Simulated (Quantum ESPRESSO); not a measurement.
# GaP, zinc blende or diamond type, strained in the (001) plane, stepped through biaxial strain in the plane, part 3 of 6

Wanted: a table for GaP, zinc blende or diamond type, strained in the (001) plane against biaxial strain in the plane, and what can be fitted to it.

Quantum ESPRESSO 7.5; plane-wave DFT, PBE, GBRV ultrasoft pseudopotentials.

So far. Step 2 (Relaxing cell and ions of the reference):  The last row is no step: it is a fresh SCF in the final cell with a new plane-wave basis, +0 meV from the row before. Step 3 (Variable-cell relaxation, -4 %):  The last row is no step: it is a fresh SCF in the final cell with a new plane-wave basis, -4 meV from the row before.

## Step 5: Complex bands with pwcond.x, -4 %

Level of this step: complex band structure by pwcond; plane-wave DFT, PBE, GBRV ultrasoft pseudopotentials (Quantum ESPRESSO).

pwcond with ikind = 0 solves for the decaying states at each energy.

The input, m0.cbs.in:

```
&inputcond
  outdir = './out'
  prefixl = 'm0.scf'
  band_file = 'm0.cbs'
  ikind = 0
  ewind = 4.0
  epsproj = 1e-05
  nz1 = 7
  energy0 = 3.5
  denergy = -0.1
/
3
  0.00000000 0.00000000 1.00000000
  0.50000000 0.00000000 1.00000000
  0.50000000 0.50000000 1.00000000
46
```

Launch:

```console
OMP_NUM_THREADS=1 mpirun -n 4 pwcond.x -in m0.cbs.in > m0.cbs.out
```

The log of the run:

```text
[banner, memory and clock lines left out]
Program PWCOND v.7.5 starts

          URL

     ./out/m0.scf.save/

     IMPORTANT: XC functional enforced from input :
     Exchange-correlation= PBE
                           (   1   4   3   4   0   0   0)
     Any further DFT definition will be discarded
     Please, verify this is what you really want

     Check: negative core charge=   -0.000001
     Reading collected, re-writing distributed wavefunctions

===== INPUT FILE containing the left lead =====

     GEOMETRY:

     lattice parameter (alat)  =       7.0636  a.u.
     the volume                =     535.0418 (a.u.)^3
     the cross section         =      49.8940 (a.u.)^2
     l of the unit cell        =       1.5182 (alat)
     number of atoms/cell      =            4
     number of atomic types    =            2

     crystal axes: (cart. coord. in units of alat)
               a(1) = (  1.0000  0.0000  0.0000 )
               a(2) = (  0.0000  1.0000  0.0000 )
               a(3) = (  0.0000  0.0000  1.5182 )

   Cartesian axes

     site n.     atom                  positions (alat units)
          1        Ga     tau(  1)=(  0.0000  0.0000  1.5182  )
          2        P      tau(  2)=(  0.5000  0.0000  0.3795  )
          3        Ga     tau(  3)=(  0.5000  0.5000  0.7591  )
          4        P      tau(  4)=(  0.0000  0.5000  1.1386  )

     nr1s                      =           30
     nr2s                      =           30
     nr3s                      =           45
     nr1sx                     =           30
     nr2sx                     =           30
     nr3sx                     =           45
     nr1                       =           32
     nr2                       =           32
     nr3                       =           50
     nr1x                      =           32
     nr2x                      =           32
     nr3x                      =           50

 _______________________________
  Radii of nonlocal spheres:

     type       ibeta     ang. mom.          radius (alat units)
       Ga         1         0                    0.2579
       Ga         2         0                    0.2579
       Ga         3         1                    0.2579
       Ga         4         1                    0.2579
       Ga         5         2                    0.2579
       Ga         6         2                    0.2579
       P          1         0                    0.2130
       P          2         0                    0.2130
       P          3         1                    0.2130
       P          4         1                    0.2130
       P          5         2                    0.2130
       P          6         2                    0.2130
----- General information -----

----- Complex band structure calculation -----

     nrx                       =           30
     nry                       =           30
     nz1                       =            7

     energy0               =         3.5E+00
     denergy               =        -1.0E-01
     nenergy               =         46
     ecut2d                =         4.0E+01
     ewind                 =         4.0E+00
     epsproj               =         1.0E-05

     number of k_|| points=    3
                       cryst. coord.
        k(    1) = (   0.0000000   0.0000000), wk =   0.3333333
        k(    2) = (   0.5000000   0.0000000), wk =   0.3333333
        k(    3) = (   0.5000000   0.5000000), wk =   0.3333333
----- Information about left lead -----

     nocros                   =           18
     noins                    =           54
     norb                     =           90
     norbf                    =           90
     nrz                      =           45

      iorb      type   ibeta   ang. mom.   m       position (alat)
        1        1       1        0        1   taunew(   1)=(  0.0000  0.0000  0.0000)
        2        1       2        0        1   taunew(   2)=(  0.0000  0.0000  0.0000)
        3        1       3        1        1   taunew(   3)=(  0.0000  0.0000  0.0000)
        4        1       3        1        2   taunew(   4)=(  0.0000  0.0000  0.0000)
        5        1       3        1        3   taunew(   5)=(  0.0000  0.0000  0.0000)
        6        1       4        1        1   taunew(   6)=(  0.0000  0.0000  0.0000)
        7        1       4        1        2   taunew(   7)=(  0.0000  0.0000  0.0000)
        8        1       4        1        3   taunew(   8)=(  0.0000  0.0000  0.0000)
        9        1       5        2        1   taunew(   9)=(  0.0000  0.0000  0.0000)
       10        1       5        2        2   taunew(  10)=(  0.0000  0.0000  0.0000)
       11        1       5        2        3   taunew(  11)=(  0.0000  0.0000  0.0000)
       12        1       5        2        4   taunew(  12)=(  0.0000  0.0000  0.0000)
       13        1       5        2        5   taunew(  13)=(  0.0000  0.0000  0.0000)
       14        1       6        2        1   taunew(  14)=(  0.0000  0.0000  0.0000)
       15        1       6        2        2   taunew(  15)=(  0.0000  0.0000  0.0000)
       16        1       6        2        3   taunew(  16)=(  0.0000  0.0000  0.0000)
       17        1       6        2        4   taunew(  17)=(  0.0000  0.0000  0.0000)
       18        1       6        2        5   taunew(  18)=(  0.0000  0.0000  0.0000)
       19        2       1        0        1   taunew(  19)=(  0.5000  0.0000  0.3795)
       20        2       2        0        1   taunew(  20)=(  0.5000  0.0000  0.3795)
       21        2       3        1        1   taunew(  21)=(  0.5000  0.0000  0.3795)
       22        2       3        1        2   taunew(  22)=(  0.5000  0.0000  0.3795)
       23        2       3        1        3   taunew(  23)=(  0.5000  0.0000  0.3795)
       24        2       4        1        1   taunew(  24)=(  0.5000  0.0000  0.3795)
       25        2       4        1        2   taunew(  25)=(  0.5000  0.0000  0.3795)
       26        2       4        1        3   taunew(  26)=(  0.5000  0.0000  0.3795)
       27        2       5        2        1   taunew(  27)=(  0.5000  0.0000  0.3795)
       28        2       5        2        2   taunew(  28)=(  0.5000  0.0000  0.3795)
       29        2       5        2        3   taunew(  29)=(  0.5000  0.0000  0.3795)
       30        2       5        2        4   taunew(  30)=(  0.5000  0.0000  0.3795)
       31        2       5        2        5   taunew(  31)=(  0.5000  0.0000  0.3795)
       32        2       6        2        1   taunew(  32)=(  0.5000  0.0000  0.3795)
       33        2       6        2        2   taunew(  33)=(  0.5000  0.0000  0.3795)
       34        2       6        2        3   taunew(  34)=(  0.5000  0.0000  0.3795)
       35        2       6        2        4   taunew(  35)=(  0.5000  0.0000  0.3795)
       36        2       6        2        5   taunew(  36)=(  0.5000  0.0000  0.3795)
       37        1       1        0        1   taunew(  37)=(  0.5000  0.5000  0.7591)
       38        1       2        0        1   taunew(  38)=(  0.5000  0.5000  0.7591)
       39        1       3        1        1   taunew(  39)=(  0.5000  0.5000  0.7591)
       40        1       3        1        2   taunew(  40)=(  0.5000  0.5000  0.7591)
       41        1       3        1        3   taunew(  41)=(  0.5000  0.5000  0.7591)
       42        1       4        1        1   taunew(  42)=(  0.5000  0.5000  0.7591)
       43        1       4        1        2   taunew(  43)=(  0.5000  0.5000  0.7591)
       44        1       4        1        3   taunew(  44)=(  0.5000  0.5000  0.7591)
       45        1       5        2        1   taunew(  45)=(  0.5000  0.5000  0.7591)
       46        1       5        2        2   taunew(  46)=(  0.5000  0.5000  0.7591)
       47        1       5        2        3   taunew(  47)=(  0.5000  0.5000  0.7591)
       48        1       5        2        4   taunew(  48)=(  0.5000  0.5000  0.7591)
       49        1       5        2        5   taunew(  49)=(  0.5000  0.5000  0.7591)
       50        1       6        2        1   taunew(  50)=(  0.5000  0.5000  0.7591)
       51        1       6        2        2   taunew(  51)=(  0.5000  0.5000  0.7591)
       52        1       6        2        3   taunew(  52)=(  0.5000  0.5000  0.7591)
       53        1       6        2        4   taunew(  53)=(  0.5000  0.5000  0.7591)
       54        1       6        2        5   taunew(  54)=(  0.5000  0.5000  0.7591)
       55        2       1        0        1   taunew(  55)=(  0.0000  0.5000  1.1386)
       56        2       2        0        1   taunew(  56)=(  0.0000  0.5000  1.1386)
       57        2       3        1        1   taunew(  57)=(  0.0000  0.5000  1.1386)
       58        2       3        1        2   taunew(  58)=(  0.0000  0.5000  1.1386)
       59        2       3        1        3   taunew(  59)=(  0.0000  0.5000  1.1386)
       60        2       4        1        1   taunew(  60)=(  0.0000  0.5000  1.1386)
       61        2       4        1        2   taunew(  61)=(  0.0000  0.5000  1.1386)
       62        2       4        1        3   taunew(  62)=(  0.0000  0.5000  1.1386)
       63        2       5        2        1   taunew(  63)=(  0.0000  0.5000  1.1386)
       64        2       5        2        2   taunew(  64)=(  0.0000  0.5000  1.1386)
       65        2       5        2        3   taunew(  65)=(  0.0000  0.5000  1.1386)
       66        2       5        2        4   taunew(  66)=(  0.0000  0.5000  1.1386)
       67        2       5        2        5   taunew(  67)=(  0.0000  0.5000  1.1386)
       68        2       6        2        1   taunew(  68)=(  0.0000  0.5000  1.1386)
       69        2       6        2        2   taunew(  69)=(  0.0000  0.5000  1.1386)
       70        2       6        2        3   taunew(  70)=(  0.0000  0.5000  1.1386)
       71        2       6        2        4   taunew(  71)=(  0.0000  0.5000  1.1386)
       72        2       6        2        5   taunew(  72)=(  0.0000  0.5000  1.1386)
       73        1       1        0        1   taunew(  73)=(  0.0000  0.0000  1.5182)
       74        1       2        0        1   taunew(  74)=(  0.0000  0.0000  1.5182)
       75        1       3        1        1   taunew(  75)=(  0.0000  0.0000  1.5182)
       76        1       3        1        2   taunew(  76)=(  0.0000  0.0000  1.5182)
       77        1       3        1        3   taunew(  77)=(  0.0000  0.0000  1.5182)
       78        1       4        1        1   taunew(  78)=(  0.0000  0.0000  1.5182)
       79        1       4        1        2   taunew(  79)=(  0.0000  0.0000  1.5182)
       80        1       4        1        3   taunew(  80)=(  0.0000  0.0000  1.5182)
       81        1       5        2        1   taunew(  81)=(  0.0000  0.0000  1.5182)
       82        1       5        2        2   taunew(  82)=(  0.0000  0.0000  1.5182)
       83        1       5        2        3   taunew(  83)=(  0.0000  0.0000  1.5182)
       84        1       5        2        4   taunew(  84)=(  0.0000  0.0000  1.5182)
       85        1       5        2        5   taunew(  85)=(  0.0000  0.0000  1.5182)
       86        1       6        2        1   taunew(  86)=(  0.0000  0.0000  1.5182)
       87        1       6        2        2   taunew(  87)=(  0.0000  0.0000  1.5182)
       88        1       6        2        3   taunew(  88)=(  0.0000  0.0000  1.5182)
       89        1       6        2        4   taunew(  89)=(  0.0000  0.0000  1.5182)
       90        1       6        2        5   taunew(  90)=(  0.0000  0.0000  1.5182)
 ngper, shell number =          161          25
 ngper, n2d =          161         127
---  E-Ef =    3.5000000  k =    0.0000000   0.0000000
---  ie =          1  ik =          1
 Nchannels of the left tip =            3
 Right moving states:
   k1(2pi/a)   k2(2pi/a)   E-Ef (eV)
  -0.2034495  -0.0000000   3.5000000
   0.2861246   0.0000000   3.5000000
   0.4622691   0.0000000   3.5000000
 Left moving states:
   k1(2pi/a)   k2(2pi/a)   E-Ef (eV)
   0.2034495  -0.0000000   3.5000000
  -0.2861246   0.0000000   3.5000000
  -0.4622691  -0.0000000   3.5000000

---  E-Ef =    3.4000000  k =    0.0000000   0.0000000
---  ie =          2  ik =          1
 Nchannels of the left tip =            1
 Right moving states:
   k1(2pi/a)   k2(2pi/a)   E-Ef (eV)
   0.4379870   0.0000000   3.4000000
 Left moving states:
   k1(2pi/a)   k2(2pi/a)   E-Ef (eV)
  -0.4379870  -0.0000000   3.4000000
[... further energies and points left out ...]
---  E-Ef =   -0.9000000  k =    0.5000000   0.5000000
---  ie =         45  ik =          3
 Nchannels of the left tip =            0
 Right moving states:
   k1(2pi/a)   k2(2pi/a)   E-Ef (eV)
 Left moving states:
   k1(2pi/a)   k2(2pi/a)   E-Ef (eV)

---  E-Ef =   -1.0000000  k =    0.5000000   0.5000000
---  ie =         46  ik =          3
 Nchannels of the left tip =            0
 Right moving states:
   k1(2pi/a)   k2(2pi/a)   E-Ef (eV)
 Left moving states:
   k1(2pi/a)   k2(2pi/a)   E-Ef (eV)

Note: The following floating-point exceptions are signalling: IEEE_UNDERFLOW_FLAG IEEE_DENORMAL
Note: The following floating-point exceptions are signalling: IEEE_UNDERFLOW_FLAG IEEE_DENORMAL
Note: The following floating-point exceptions are signalling: IEEE_UNDERFLOW_FLAG IEEE_DENORMAL
Note: The following floating-point exceptions are signalling: IEEE_UNDERFLOW_FLAG IEEE_DENORMAL
```

Run time: 2.5 min. Hardware: 4 MPI ranks of Intel Xeon Platinum 8375C at 2.90GHz (Ice Lake), shared host; peak memory 0.34 GiB.

K across = (0, 0) in the cell's reciprocal vectors; values within 0.0025 1/Å of each other count once, columns are sorted by size at each energy, a dash where no further value was kept. Table of Im kz of the slowest decaying states by energy, zero at the highest filled level of the SCF mesh:

```csv
energy (eV),decay 1 (Å⁻¹),decay 2 (Å⁻¹),decay 3 (Å⁻¹)
-1.00,0.862,1.66,1.99
-0.80,0.831,1.64,1.97
-0.60,0.799,1.63,1.95
-0.40,0.041,0.766,1.62
-0.10,0.095,0.714,1.60
0.00,0.007,0.105,0.695
0.10,0.096,0.113,0.676
0.30,0.123,0.159,0.637
0.50,0.129,0.196,0.596
0.70,0.131,0.222,0.551
0.90,0.129,0.24,0.502
1.10,0.122,0.253,0.447
1.40,0.101,0.265,0.349
1.60,0.075,0.261,0.268
1.80,0.005,0.09,0.268
2.00,0.105,0.265,1.45
2.20,0.259,1.44,1.65
2.40,0.25,1.42,1.63
2.60,0.238,1.41,1.60
2.90,0.212,1.38,1.57
3.10,0.019,0.189,1.37
3.30,0.039,0.16,1.35
3.50,0.118,1.34,1.50
```

K across = (1/2, 0) in the cell's reciprocal vectors; values within 0.0025 1/Å of each other count once, columns are sorted by size at each energy, a dash where no further value was kept. Im kz of the slowest decaying states against energy, zero at the highest filled level of the SCF mesh:

```csv
energy (eV),decay 1 (Å⁻¹),decay 2 (Å⁻¹),decay 3 (Å⁻¹)
-1.00,0.145,1.17,2.00
-0.80,0.16,0.44,1.14
-0.70,0.165,0.5,1.13
-0.50,0.174,0.57,1.11
-0.40,0.176,0.592,1.09
-0.20,0.179,0.623,1.07
-0.10,0.18,0.634,1.06
0.00,0.18,0.643,1.04
0.10,0.178,0.65,1.03
0.20,0.177,0.655,1.02
0.40,0.171,0.662,0.991
0.60,0.161,0.665,0.964
0.70,0.155,0.665,0.95
0.90,0.139,0.663,0.922
1.00,0.128,0.661,0.908
1.20,0.101,0.656,0.879
1.30,0.081,0.652,0.864
1.50,0.644,0.834,1.81
1.60,0.639,0.818,1.80
1.80,0.627,0.786,1.79
1.90,0.621,0.769,1.78
2.10,0.608,0.734,1.76
2.30,0.592,0.698,1.75
2.40,0.584,0.679,1.74
2.60,0.566,0.638,1.72
2.70,0.556,0.617,1.71
2.90,0.535,0.57,1.70
3.00,0.524,0.544,1.69
3.20,0.487,0.5,1.67
3.30,0.454,0.488,1.66
3.50,0.071,0.367,0.46
```

K across = (1/2, 1/2) in the cell's reciprocal vectors; values within 0.0025 1/Å of each other count once, columns are sorted by size at each energy, a dash where no further value was kept. Im kz of the slowest decaying states against energy, zero at the highest filled level of the SCF mesh:

```csv
energy (eV),decay 1 (Å⁻¹),decay 2 (Å⁻¹),decay 3 (Å⁻¹)
-1.00,0.312,1.89,2.07
-0.80,0.308,1.88,2.06
-0.60,0.301,1.87,2.05
-0.40,0.292,0.295,1.86
-0.10,0.274,0.28,1.84
0.00,0.267,0.274,1.84
0.10,0.259,0.267,1.83
0.30,0.241,0.251,1.82
0.50,0.219,0.232,1.81
0.70,0.193,0.209,1.80
0.90,0.161,0.182,1.79
1.10,0.116,0.146,1.78
1.40,0.05,1.76,1.92
1.60,1.75,1.91,2.03
1.80,1.74,1.90,2.01
2.00,1.73,1.89,1.99
2.20,1.72,1.87,1.97
2.40,1.71,1.86,1.95
2.60,1.70,1.84,1.94
2.90,1.68,1.82,1.91
3.10,1.67,1.81,1.89
3.30,1.66,1.80,1.87
3.50,1.64,1.78,1.85
```

(Continued in part 4 of 6.)

[Logs are printed without paths, hosts, clocks, repeated set-up lines and the standing remarks that a program may print on its own settings, such as how far it seeks lower states.]

[Hosts, paths, dates, database ids (printed as entryN), source tags and the programs' standing remarks are cut or masked in the printed files.]

[Maps of the electrostatic potential energy from the unnamed code leave out the sawtooth potential of an applied field or a dipole correction, so their vacuum need not be flat; planar profiles and work functions include it.]
